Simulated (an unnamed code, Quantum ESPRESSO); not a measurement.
# Thickness dependence of 2H-CrSe2, part 7 of 8

Aim: screening, gap and ionisation potential of 2H-CrSe2 against the number of layers.

Quantum ESPRESSO 7.5; plane-wave DFT, PBE, GBRV ultrasoft pseudopotentials; geometry by the unnamed code with PAW datasets.

So far. Step 13 (Potential by pp.x, 2 layers): The slope in the vacuum is 0.100 eV/Å for an applied 0.10 V/Å, as it should be. Step 14 (Band structure, 2 layers: no field): Along this path the valence top lies at Γ and the conduction bottom at K.

### Step 19. Self-consistent run, 3 layers: field 0.1 V/Å

Contents of n3.f1.in:

```
&control
  prefix = 'n3.f1'
  outdir = './out'
  pseudo_dir = './pseudo'
  calculation = 'scf'
  tprnfor = .true.
  tefield = .true.
  dipfield = .true.
/
&system
  ibrav = 0
  nat = 9
  ntyp = 2
  ecutwfc = 40
  ecutrho = 200
  occupations = 'smearing'
  smearing = 'fd'
  degauss = 0.004
  edir = 3
  emaxpos = 0.97
  eopreg = 0.04
  eamp = 0.00194469
  nbnd = 43
/
&electrons
  conv_thr = 1e-09
  mixing_beta = 0.4
  electron_maxstep = 120
  mixing_mode = 'plain'
  startingpot = 'file'
/
ATOMIC_SPECIES
  Se  78.9710  se_pbe_v1.uspp.F.UPF
  Cr  51.9961  cr_pbe_v1.5.uspp.F.UPF
CELL_PARAMETERS angstrom
  3.17164928769214 -0.00000000000000 0.00000000000000
  -1.58582464384607 2.74672885503621 -0.00000000000000
  0.00000000000000 -0.00000000000000 33.40617540120000
ATOMIC_POSITIONS crystal
  Se  0.333333333333 0.666666666667 0.265482455985
  Cr  0.000000000000 -0.000000000000 0.312572959842
  Se  0.333333333333 0.666666666667 0.359634748152
  Se  -0.000000000000 -0.000000000000 0.452971727244
  Cr  0.333333333333 0.666666666667 0.499999392602
  Se  -0.000000000000 -0.000000000000 0.547027063287
  Se  0.333333333333 0.666666666667 0.640365882811
  Cr  0.000000000000 -0.000000000000 0.687427641928
  Se  0.333333333333 0.666666666667 0.734518128148
K_POINTS automatic
  12 12 1 0 0 0
```

Command:

```console
> cp -r out/n3.f0.save out/n3.f1.save
> OMP_NUM_THREADS=1 mpirun -n 4 pw.x -nk 4 -in n3.f1.in > n3.f1.out
```

What it wrote:

```text
[banner, memory and clock lines left out]
Program PWSCF v.7.5 starts
[...]
number of electrons       =        78.00
     number of Kohn-Sham states=           43
     kinetic-energy cutoff     =      40.0000  Ry
     charge density cutoff     =     200.0000  Ry
[...]
number of k points=    74  Fermi-Dirac smearing, width (Ry)=  0.0040
[...]
Dense  grid:    94071 G-vectors     FFT dimensions: (  27,  27, 288)
[...]
The initial density is read from file :
[...]
negative rho (up, down):  9.597E-03 0.000E+00
[...]
Starting wfcs are   54 randomized atomic wfcs
[...]
negative rho (up, down):  9.627E-03 0.000E+00
[...]
estimated scf accuracy    <       2.01931719 Ry
[...]
negative rho (up, down):  9.244E-03 0.000E+00
[...]
estimated scf accuracy    <    6293.02891914 Ry
[...]
negative rho (up, down):  9.291E-03 0.000E+00
[...]
estimated scf accuracy    <     387.38694673 Ry
[...]
negative rho (up, down):  9.440E-03 0.000E+00
[...]
estimated scf accuracy    <      11.85495369 Ry
[...]
negative rho (up, down):  9.369E-03 0.000E+00
[...]
estimated scf accuracy    <       0.95597472 Ry
[...]
negative rho (up, down):  9.436E-03 0.000E+00
[...]
estimated scf accuracy    <       0.35701100 Ry
[...]
negative rho (up, down):  9.400E-03 0.000E+00
[...]
estimated scf accuracy    <       0.01478914 Ry
[...]
negative rho (up, down):  9.357E-03 0.000E+00
[...]
estimated scf accuracy    <       0.03210592 Ry
[...]
negative rho (up, down):  9.333E-03 0.000E+00
[...]
estimated scf accuracy    <       0.02147050 Ry
[...]
negative rho (up, down):  9.315E-03 0.000E+00
[...]
estimated scf accuracy    <       0.01099442 Ry
[...]
negative rho (up, down):  9.277E-03 0.000E+00
[...]
estimated scf accuracy    <       0.00613382 Ry
[...]
negative rho (up, down):  9.296E-03 0.000E+00
[...]
estimated scf accuracy    <       0.03500058 Ry
[...]
negative rho (up, down):  9.350E-03 0.000E+00
[...]
estimated scf accuracy    <       0.02395006 Ry
[...]
negative rho (up, down):  9.349E-03 0.000E+00
[...]
estimated scf accuracy    <       0.01559934 Ry
[...]
negative rho (up, down):  9.342E-03 0.000E+00
[...]
estimated scf accuracy    <       0.00842504 Ry
[...]
negative rho (up, down):  9.351E-03 0.000E+00
[...]
estimated scf accuracy    <       0.00223772 Ry
[...]
negative rho (up, down):  9.385E-03 0.000E+00
[...]
estimated scf accuracy    <       0.00028022 Ry
[...]
negative rho (up, down):  9.453E-03 0.000E+00
[...]
estimated scf accuracy    <       0.00022482 Ry
[...]
negative rho (up, down):  9.502E-03 0.000E+00
[...]
estimated scf accuracy    <       0.00002306 Ry
[...]
negative rho (up, down):  9.536E-03 0.000E+00
[...]
estimated scf accuracy    <       0.00006387 Ry
[...]
negative rho (up, down):  9.567E-03 0.000E+00
[...]
estimated scf accuracy    <       0.00001247 Ry
[...]
negative rho (up, down):  9.588E-03 0.000E+00
[...]
estimated scf accuracy    <       0.00000332 Ry
[...]
negative rho (up, down):  9.594E-03 0.000E+00
[...]
estimated scf accuracy    <       0.00001003 Ry
[...]
negative rho (up, down):  9.599E-03 0.000E+00
[...]
estimated scf accuracy    <       0.00000007 Ry
[...]
negative rho (up, down):  9.597E-03 0.000E+00
[...]
estimated scf accuracy    <       0.00000016 Ry
[...]
negative rho (up, down):  9.599E-03 0.000E+00
[...]
estimated scf accuracy    <       0.00000007 Ry
[...]
negative rho (up, down):  9.598E-03 0.000E+00
[...]
estimated scf accuracy    <          7.5E-09 Ry
[...]
negative rho (up, down):  9.597E-03 0.000E+00
[...]
estimated scf accuracy    <          7.1E-09 Ry
[...]
negative rho (up, down):  9.598E-03 0.000E+00
[...]
estimated scf accuracy    <          4.8E-09 Ry
[...]
negative rho (up, down):  9.597E-03 0.000E+00
[...]
estimated scf accuracy    <          1.1E-09 Ry
[...]
negative rho (up, down):  9.597E-03 0.000E+00
[...]
Computed dipole along edir(3) :
        Dipole                0.1527 Ry au,          0.3882 Debye
        Dipole field          0.0010 Ry au,
        E field amplitude [Ha a.u.]:  1.9447E-03
        Potential amp.        0.1173 Ry
        Total length         60.6034 bohr
[...]
the Fermi energy is     3.6840 ev
!    total energy              =    -788.40568720 Ry
     estimated scf accuracy    <          1.3E-10 Ry
     smearing contrib. (-TS)   =      -0.00002593 Ry
     internal energy E=F+TS    =    -788.40566127 Ry
[...]
one-electron contribution =   -5822.74397074 Ry
     hartree contribution      =    2925.51662559 Ry
     xc contribution           =    -245.85775975 Ry
     ewald contribution        =    2354.67988837 Ry
     electric field correction =      -0.00044474 Ry
     convergence has been achieved in  31 iterations
     negative rho (up, down):  9.597E-03 0.000E+00
[...]
Total force =     0.008200     Total SCF correction =     0.000078
[...]
```

This step gave:

| Quantity | Value |
| --- | --- |
| free energy | -10726.8058 eV |
| energy at zero smearing | -10726.8057 eV |
| Fermi energy | 3.684 eV |
| dipole along the normal | 0.08082 e·Å |
| valence top, on the run's zero | 3.431 eV |
| conduction bottom, on the run's zero | 3.980 eV |
| gap by band count | 0.5491 eV |

### Step 20. Potential by pp.x, 3 layers

Contents of n3.f1.pot.in:

```
&inputpp
  prefix = 'n3.f1'
  outdir = './out'
  filplot = 'n3.f1.pot.dat'
  plot_num = 11
/
```

Command:

```console
> OMP_NUM_THREADS=1 mpirun -n 4 pp.x -in n3.f1.pot.in > n3.f1.pot.out
```

Read from the output:

```
slope of the potential above                                          : 0.1000 eV/Å
upper vacuum line continued to the top atoms, over the valence top    : 4.956 eV
slope of the potential below                                          : 0.09996 eV/Å
lower vacuum line continued to the bottom atoms, over the valence top : 5.067 eV
```

The slope in the vacuum is 0.100 eV/Å for an applied 0.10 V/Å, as it should be.

(Continued in part 8 of 8.)

[Logs are printed without paths, hosts, clocks, repeated set-up lines and the standing remarks that a program may print on its own settings, such as how far it seeks lower states.]

[Hosts, paths, dates, database ids (printed as entryN), source tags and the programs' standing remarks are cut or masked in the printed files.]

[Maps of the electrostatic potential energy from the unnamed code leave out the sawtooth potential of an applied field or a dipole correction, so their vacuum need not be flat; planar profiles and work functions include it.]
